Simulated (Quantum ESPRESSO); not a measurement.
## Collinear magnetic orders of CaCo2As2 with Quantum ESPRESSO

Aim: find out which collinear order of CaCo2As2 costs least.

Program: Quantum ESPRESSO 7.5. Level of theory: LDA; plane waves with GBRV 1.5 LDA potentials, no spin-orbit coupling. Results are calculated unless marked as measured.

## 1. Set-up

It takes space group I4/mmm (No. 139, tetragonal). Conventional cell: a = 4.009 Å, b = 4.009 Å, c = 10.094 Å, α = 90.00°, β = 90.00°, γ = 90.00°. Nearest to Ca lie 10 As at 3.15 to 3.67 Å and 8 Co at 3.22 Å. Nearest to Co lie 4 As at 2.31 Å and 4 Co at 2.83 Å and 4 Ca at 3.22 Å. Nearest to As lie 4 Co at 2.31 Å and 5 As at 2.76 to 3.64 Å and 5 Ca at 3.15 to 3.67 Å. Farther neighbours are not listed.

Coordinates:

```cif
data_structure
_symmetry_space_group_name_H-M 'P 1'
_symmetry_Int_Tables_number 1
_cell_length_a 5.7885
_cell_length_b 5.7885
_cell_length_c 5.7885
_cell_angle_alpha 139.482
_cell_angle_beta 139.482
_cell_angle_gamma 58.641
_cell_volume 81.10
loop_
_atom_site_label
_atom_site_type_symbol
_atom_site_fract_x
_atom_site_fract_y
_atom_site_fract_z
_atom_site_occupancy
Ca1 Ca 0.00000 0.00000 0.00000 1
Co2 Co 0.75000 0.25000 0.50000 1
Co3 Co 0.25000 0.75000 0.50000 1
As4 As 0.36348 0.36348 0.00000 1
As5 As 0.63652 0.63652 0.00000 1
```

The cell comes from Materials Project 2023-11-01, a database of computed structures, and need not be the stable phase.

## 2. Run 1, typed as ferro ++

The signs are those of the starting moments on the seeded atoms, the atoms that are given a moment.

Contents of pw.in:

```
&CONTROL
  calculation = 'scf'
  prefix = 'pwscf'
  outdir = './tmp'
  pseudo_dir = './pseudo'
  disk_io = 'nowf'
/
&SYSTEM
  ibrav = 0
  nat = 5
  ntyp = 3
  ecutwfc = 40
  ecutrho = 280
  nbnd = 39
  occupations = 'smearing'
  smearing = 'fd'
  degauss = 0.00734986
  nspin = 2
  starting_magnetization(1) = 0
  starting_magnetization(2) = 0.1176
  starting_magnetization(3) = 0
/
&ELECTRONS
  conv_thr = 1d-08
  electron_maxstep = 150
  mixing_beta = 0.3
/
ATOMIC_SPECIES
Ca     40.0780 ca_lda_v1.uspp.F.UPF
Co     58.9332 co_lda_v1.2.uspp.F.UPF
As     74.9216 as_lda_v1.uspp.F.UPF
CELL_PARAMETERS angstrom
  -2.0043614094    2.0043614094    5.0470084001
   2.0043614094   -2.0043614094    5.0470084001
   2.0043614094    2.0043614094   -5.0470084001
ATOMIC_POSITIONS crystal
Ca      0.0000000000    0.0000000000    0.0000000000
Co      0.7500000000    0.2500000000    0.5000000000
Co      0.2500000000    0.7500000000    0.5000000000
As      0.3634838400    0.3634838400    0.0000000000
As      0.6365161600    0.6365161600    0.0000000000
K_POINTS automatic
10 10 10 0 0 0
```

Started as:

```console
$ OMP_NUM_THREADS=1 mpirun -n 4 pw.x -nk 4 -in pw.in > pw.out
```

Log:

```text
Program PWSCF v.7.5 starts

     Message from routine setup:
     using ibrav=0 with symmetry is DISCOURAGED, use correct ibrav instead

     K-points division:     npool     =       4
     Subspace diagonalization in iterative solution of the eigenvalue problem:

     G-vector sticks info
     --------------------
     sticks:   dense  smooth     PW     G-vecs:    dense   smooth      PW
     Sum        2279    1295    463                43251    18675    3975

     Using Slab Decomposition

     bravais-lattice index     =            0
     lattice parameter (alat)  =      10.9388  a.u.
     unit-cell volume          =     547.3217 (a.u.)^3
     number of atoms/cell      =            5
     number of atomic types    =            3
     number of electrons       =        54.00
     number of Kohn-Sham states=           39
     kinetic-energy cutoff     =      40.0000  Ry
     charge density cutoff     =     280.0000  Ry
     scf convergence threshold =      1.0E-08
     mixing beta               =       0.3000
     number of iterations used =            8  plain     mixing
     Exchange-correlation= SLA  PZ   NOGX NOGC
                           (   1   1   0   0   0   0   0)

     celldm(1)=  10.938760  celldm(2)=   0.000000  celldm(3)=   0.000000
     celldm(4)=   0.000000  celldm(5)=   0.000000  celldm(6)=   0.000000

     crystal axes: (cart. coord. in units of alat)
               a(1) = (  -0.346264   0.346264   0.871896 )
               a(2) = (   0.346264  -0.346264   0.871896 )
               a(3) = (   0.346264   0.346264  -0.871896 )

     reciprocal axes: (cart. coord. in units 2 pi/alat)
               b(1) = ( -0.000000  1.443987  0.573463 )
               b(2) = (  1.443987 -0.000000  0.573463 )
               b(3) = (  1.443987  1.443987  0.000000 )

     PseudoPot. # 1 for Ca read from file:
     ca_lda_v1.uspp.F.UPF
     Pseudo is Ultrasoft + core correction, Zval = 10.0
     Generated by new atomic code, or converted to UPF format
     Using radial grid of  845 points,  6 beta functions with:
                l(1) =   0
                l(2) =   0
                l(3) =   1
                l(4) =   1
                l(5) =   2
                l(6) =   2
     Q(r) pseudized with  8 coefficients,  rinner =    1.500   1.500   1.500
                                                       1.500   1.500

     PseudoPot. # 2 for Co read from file:
     co_lda_v1.2.uspp.F.UPF
     Pseudo is Ultrasoft + core correction, Zval = 17.0
     Generated by new atomic code, or converted to UPF format
     Using radial grid of  863 points,  6 beta functions with:
                l(1) =   0
                l(2) =   0
                l(3) =   1
                l(4) =   1
                l(5) =   2
                l(6) =   2
     Q(r) pseudized with  8 coefficients,  rinner =    1.200   1.200   1.200
                                                       1.200   1.200

     PseudoPot. # 3 for As read from file:
     as_lda_v1.uspp.F.UPF
     Pseudo is Ultrasoft + core correction, Zval =  5.0
     Generated by new atomic code, or converted to UPF format
     Using radial grid of  875 points,  6 beta functions with:
                l(1) =   0
                l(2) =   0
                l(3) =   1
                l(4) =   1
                l(5) =   2
                l(6) =   2
     Q(r) pseudized with  8 coefficients,  rinner =    1.300   1.300   1.300
                                                       1.300   1.300

     atomic species   valence    mass     pseudopotential
     Ca               10.00    40.07800     Ca( 1.00)
     Co               17.00    58.93320     Co( 1.00)
     As                5.00    74.92160     As( 1.00)

     Starting magnetic structure
     atomic species   magnetization
     Ca              0.000
     Co              0.118
     As              0.000

     16 Sym. Ops., with inversion, found

   Cartesian axes

     site n.     atom                  positions (alat units)
         1        Ca     tau(   1) = (   0.0000000   0.0000000   0.0000000  )
         2        Co     tau(   2) = (   0.0000000   0.3462636   0.4359481  )
         3        Co     tau(   3) = (   0.3462636   0.0000000   0.4359481  )
         4        As     tau(   4) = (  -0.0000000   0.0000000   0.6338404  )
         5        As     tau(   5) = (   0.0000000   0.0000000   1.1099521  )

     number of k points=   102  Fermi-Dirac smearing, width (Ry)=  0.0073

     Number of k-points >= 100: set verbosity='high' to print them.

     Dense  grid:    43251 G-vectors     FFT dimensions: (  60,  60,  60)

     Smooth grid:    18675 G-vectors     FFT dimensions: (  45,  45,  45)

     Check: negative core charge=   -0.000014
     Generating pointlists ...
     new r_m :   0.2246 (alat units)  2.4569 (a.u.) for type    1
     new r_m :   0.1645 (alat units)  1.7996 (a.u.) for type    2
     new r_m :   0.1645 (alat units)  1.7996 (a.u.) for type    3

     Initial potential from superposition of free atoms

     starting charge      51.9948, renormalised to      54.0000
     Starting wfcs are   44 randomized atomic wfcs

     Self-consistent Calculation

     iteration #  1     ecut=    40.00 Ry     beta= 0.30
     Davidson diagonalization with overlap
     ethr =  1.00E-02,  avg # of iterations =  3.8

     total energy              =    -743.90334013 Ry
     estimated scf accuracy    <      20.06612221 Ry

     total magnetization       =     2.19 Bohr mag/cell
     absolute magnetization    =     2.68 Bohr mag/cell

     iteration #  2     ecut=    40.00 Ry     beta= 0.30
     Davidson diagonalization with overlap
     ethr =  1.00E-02,  avg # of iterations =  3.0

     total energy              =    -750.35096683 Ry
     estimated scf accuracy    <      26.80276309 Ry

     total magnetization       =     0.15 Bohr mag/cell
     absolute magnetization    =     0.25 Bohr mag/cell

     iteration #  3     ecut=    40.00 Ry     beta= 0.30
     Davidson diagonalization with overlap
     ethr =  1.00E-02,  avg # of iterations =  2.0

     total energy              =    -750.99773772 Ry
     estimated scf accuracy    <       3.22494776 Ry

     total magnetization       =     0.83 Bohr mag/cell
     absolute magnetization    =     0.97 Bohr mag/cell

     [... further iterations left out ...]

     iteration # 15     ecut=    40.00 Ry     beta= 0.30
     Davidson diagonalization with overlap
     ethr =  1.46E-08,  avg # of iterations =  2.4

     total energy              =    -751.44700899 Ry
     estimated scf accuracy    <       0.00000047 Ry

     total magnetization       =     1.13 Bohr mag/cell
     absolute magnetization    =     1.22 Bohr mag/cell

     iteration # 16     ecut=    40.00 Ry     beta= 0.30
     Davidson diagonalization with overlap
     ethr =  8.79E-10,  avg # of iterations =  4.6

     total energy              =    -751.44700936 Ry
     estimated scf accuracy    <       0.00000003 Ry

     total magnetization       =     1.14 Bohr mag/cell
     absolute magnetization    =     1.22 Bohr mag/cell

     iteration # 17     ecut=    40.00 Ry     beta= 0.30
     Davidson diagonalization with overlap
     ethr =  5.84E-11,  avg # of iterations =  3.3

     total energy              =    -751.44700938 Ry
     estimated scf accuracy    <       0.00000009 Ry

     total magnetization       =     1.13 Bohr mag/cell
     absolute magnetization    =     1.22 Bohr mag/cell

     iteration # 18     ecut=    40.00 Ry     beta= 0.30
     Davidson diagonalization with overlap
     ethr =  5.84E-11,  avg # of iterations =  1.8

     Magnetic moment per site  (integrated on atomic sphere of radius R)
     atom   1 (R=0.225)  charge=  8.5833  magn=  0.0081
     atom   2 (R=0.165)  charge= 15.2995  magn=  0.5521
     atom   3 (R=0.165)  charge= 15.2995  magn=  0.5521
     atom   4 (R=0.165)  charge=  2.4029  magn=  0.0023
     atom   5 (R=0.165)  charge=  2.4029  magn=  0.0023

     End of self-consistent calculation

     Number of k-points >= 100: set verbosity='high' to print the bands.

     the Fermi energy is    11.8521 ev

!    total energy              =    -751.44700938 Ry
     estimated scf accuracy    <          7.6E-09 Ry
     smearing contrib. (-TS)   =      -0.00876511 Ry
     internal energy E=F+TS    =    -751.43824428 Ry

     The total energy is F=E-TS. E is the sum of the following terms:
     one-electron contribution =    -528.71092258 Ry
     hartree contribution      =     288.58112030 Ry
     xc contribution           =    -138.88567767 Ry
     ewald contribution        =    -372.42276433 Ry

     total magnetization       =     1.13 Bohr mag/cell
     absolute magnetization    =     1.22 Bohr mag/cell

     convergence has been achieved in  18 iterations

=------------------------------------------------------------------------------=
   JOB DONE.
=------------------------------------------------------------------------------=
```

Wall time 3.5 min (4 MPI ranks of Arm Neoverse V2, shared host); peak memory 0.75 GiB.

Spin moment in the atom's sphere by atom:

```
atom  spin moment in the atom's sphere (μB)
 Ca1                                  0.008
 Co2                                  0.552
 Co3                                  0.552
 As4                                  0.002
 As5                                  0.002
```

Read from the output:

| Item | Value |
| --- | --- |
| smearing term TS | 0.1193 eV |
| magnetization | 1.134 μB |
| absolute magnetization | 1.217 μB |
| final state | ferromagnetic |

## 3. Run 2 (antiferro +−)

Edit pw.in of step 2 so:

```diff
@@ -10,6 +10,6 @@
   nat = 5
-  ntyp = 3
+  ntyp = 4
   ecutwfc = 40
   ecutrho = 280
-  nbnd = 39
+  nbnd = 37
   occupations = 'smearing'
@@ -20,3 +20,4 @@
   starting_magnetization(2) = 0.1176
-  starting_magnetization(3) = 0
+  starting_magnetization(3) = -0.1176
+  starting_magnetization(4) = 0
 /
@@ -29,3 +30,4 @@
 Ca     40.0780 ca_lda_v1.uspp.F.UPF
-Co     58.9332 co_lda_v1.2.uspp.F.UPF
+Co1    58.9332 co_lda_v1.2.uspp.F.UPF
+Co2    58.9332 co_lda_v1.2.uspp.F.UPF
 As     74.9216 as_lda_v1.uspp.F.UPF
@@ -37,4 +39,4 @@
 Ca      0.0000000000    0.0000000000    0.0000000000
-Co      0.7500000000    0.2500000000    0.5000000000
-Co      0.2500000000    0.7500000000    0.5000000000
+Co1     0.7500000000    0.2500000000    0.5000000000
+Co2     0.2500000000    0.7500000000    0.5000000000
 As      0.3634838400    0.3634838400    0.0000000000
```

Log:

```text
[banner, memory and clock lines left out]
Program PWSCF v.7.5 starts

     Message from routine setup:
     using ibrav=0 with symmetry is DISCOURAGED, use correct ibrav instead

     bravais-lattice index     =            0
     lattice parameter (alat)  =      10.9388  a.u.
     unit-cell volume          =     547.3217 (a.u.)^3
     number of atoms/cell      =            5
     number of atomic types    =            4
     number of electrons       =        54.00
     number of Kohn-Sham states=           37
     kinetic-energy cutoff     =      40.0000  Ry
     charge density cutoff     =     280.0000  Ry
     scf convergence threshold =      1.0E-08
     mixing beta               =       0.3000
     number of iterations used =            8  plain     mixing
     Exchange-correlation= SLA  PZ   NOGX NOGC
                           (   1   1   0   0   0   0   0)

     celldm(1)=  10.938760  celldm(2)=   0.000000  celldm(3)=   0.000000
     celldm(4)=   0.000000  celldm(5)=   0.000000  celldm(6)=   0.000000

     crystal axes: (cart. coord. in units of alat)
               a(1) = (  -0.346264   0.346264   0.871896 )
               a(2) = (   0.346264  -0.346264   0.871896 )
               a(3) = (   0.346264   0.346264  -0.871896 )

     reciprocal axes: (cart. coord. in units 2 pi/alat)
               b(1) = ( -0.000000  1.443987  0.573463 )
               b(2) = (  1.443987 -0.000000  0.573463 )
               b(3) = (  1.443987  1.443987  0.000000 )

     PseudoPot. # 1 for Ca read from file:
     ca_lda_v1.uspp.F.UPF
     Pseudo is Ultrasoft + core correction, Zval = 10.0

     PseudoPot. # 2 for Co read from file:
     co_lda_v1.2.uspp.F.UPF
     Pseudo is Ultrasoft + core correction, Zval = 17.0

     PseudoPot. # 3 for Co read from file:
     co_lda_v1.2.uspp.F.UPF
     Pseudo is Ultrasoft + core correction, Zval = 17.0

     PseudoPot. # 4 for As read from file:
     as_lda_v1.uspp.F.UPF
     Pseudo is Ultrasoft + core correction, Zval =  5.0

     atomic species   valence    mass     pseudopotential
     Ca               10.00    40.07800     Ca( 1.00)
     Co1              17.00    58.93320     Co( 1.00)
     Co2              17.00    58.93320     Co( 1.00)
     As                5.00    74.92160     As( 1.00)

     Starting magnetic structure
     atomic species   magnetization
     Ca              0.000
     Co1             0.118
     Co2            -0.118
     As              0.000

      8 Sym. Ops. (no inversion) found

   Cartesian axes

     site n.     atom                  positions (alat units)
         1        Ca     tau(   1) = (   0.0000000   0.0000000   0.0000000  )
         2        Co1    tau(   2) = (   0.0000000   0.3462636   0.4359481  )
         3        Co2    tau(   3) = (   0.3462636   0.0000000   0.4359481  )
         4        As     tau(   4) = (  -0.0000000   0.0000000   0.6338404  )
         5        As     tau(   5) = (   0.0000000   0.0000000   1.1099521  )

     number of k points=   102  Fermi-Dirac smearing, width (Ry)=  0.0073

     Number of k-points >= 100: set verbosity='high' to print them.

     Dense  grid:    43251 G-vectors     FFT dimensions: (  60,  60,  60)

     Smooth grid:    18675 G-vectors     FFT dimensions: (  45,  45,  45)

     Check: negative core charge=   -0.000014
     Generating pointlists ...
     new r_m :   0.2246 (alat units)  2.4569 (a.u.) for type    1
     new r_m :   0.1645 (alat units)  1.7996 (a.u.) for type    2
     new r_m :   0.1645 (alat units)  1.7996 (a.u.) for type    3
     new r_m :   0.1645 (alat units)  1.7996 (a.u.) for type    4

     Initial potential from superposition of free atoms

     starting charge      51.9948, renormalised to      54.0000
     Starting wfcs are   44 randomized atomic wfcs

     Self-consistent Calculation

     iteration #  1     ecut=    40.00 Ry     beta= 0.30
     Davidson diagonalization with overlap
     ethr =  1.00E-02,  avg # of iterations =  3.2

     total energy              =    -744.42785392 Ry
     estimated scf accuracy    <      18.96806230 Ry

     total magnetization       =    -0.00 Bohr mag/cell
     absolute magnetization    =     2.63 Bohr mag/cell

     iteration #  2     ecut=    40.00 Ry     beta= 0.30
     Davidson diagonalization with overlap
     ethr =  1.00E-02,  avg # of iterations =  3.0

     total energy              =    -750.27742172 Ry
     estimated scf accuracy    <      25.59525645 Ry

     total magnetization       =     0.00 Bohr mag/cell
     absolute magnetization    =     0.25 Bohr mag/cell

     [... further iterations left out ...]

     iteration # 24     ecut=    40.00 Ry     beta= 0.30
     Davidson diagonalization with overlap
     ethr =  2.37E-10,  avg # of iterations =  3.0

     total energy              =    -751.44557740 Ry
     estimated scf accuracy    <       0.00000003 Ry

     total magnetization       =    -0.00 Bohr mag/cell
     absolute magnetization    =     0.00 Bohr mag/cell

     iteration # 25     ecut=    40.00 Ry     beta= 0.30
     Davidson diagonalization with overlap
     ethr =  6.07E-11,  avg # of iterations =  3.0

     Magnetic moment per site  (integrated on atomic sphere of radius R)
     atom   1 (R=0.225)  charge=  8.5818  magn= -0.0000
     atom   2 (R=0.165)  charge= 15.3033  magn=  0.0004
     atom   3 (R=0.165)  charge= 15.3033  magn= -0.0005
     atom   4 (R=0.165)  charge=  2.4013  magn=  0.0000
     atom   5 (R=0.165)  charge=  2.4013  magn=  0.0000

     End of self-consistent calculation

     Number of k-points >= 100: set verbosity='high' to print the bands.

     the Fermi energy is    11.8598 ev

!    total energy              =    -751.44557751 Ry
     estimated scf accuracy    <          8.5E-09 Ry
     smearing contrib. (-TS)   =      -0.01265903 Ry
     internal energy E=F+TS    =    -751.43291848 Ry

     The total energy is F=E-TS. E is the sum of the following terms:
     one-electron contribution =    -528.79101150 Ry
     hartree contribution      =     288.65411315 Ry
     xc contribution           =    -138.87325581 Ry
     ewald contribution        =    -372.42276433 Ry

     total magnetization       =    -0.00 Bohr mag/cell
     absolute magnetization    =     0.00 Bohr mag/cell

     convergence has been achieved in  25 iterations
```

Run time: 4.4 min. Hardware: 4 MPI ranks; peak memory 0.75 GiB.

Spin moment in the atom's sphere by atom:

```
atom  spin moment in the atom's sphere (μB)
 Ca1                                 0.0000
 Co2                                 0.0004
 Co3                                -0.0005
 As4                                 0.0000
 As5                                 0.0000
```

This step gave:

```
smearing term TS       : 0.1722 eV
magnetization          : 0 μB
absolute magnetization : 0 μB
final state            : non-magnetic
```

(Continued in part 2 of 2.)

[Logs and program files are shortened in this print: banners, set-up blocks, solver, clock and traceback lines can be left out without a mark of their own.]

[Logs are printed without paths, hosts, clocks, repeated set-up lines and the standing remarks that a program may print on its own settings, such as how far it seeks lower states.]

[Hosts, paths, dates, database ids (printed as entryN), source tags and the programs' standing remarks are cut or masked in the printed files.]

[Where a cell is said to come from a database of computed structures, the database is the Materials Project.]
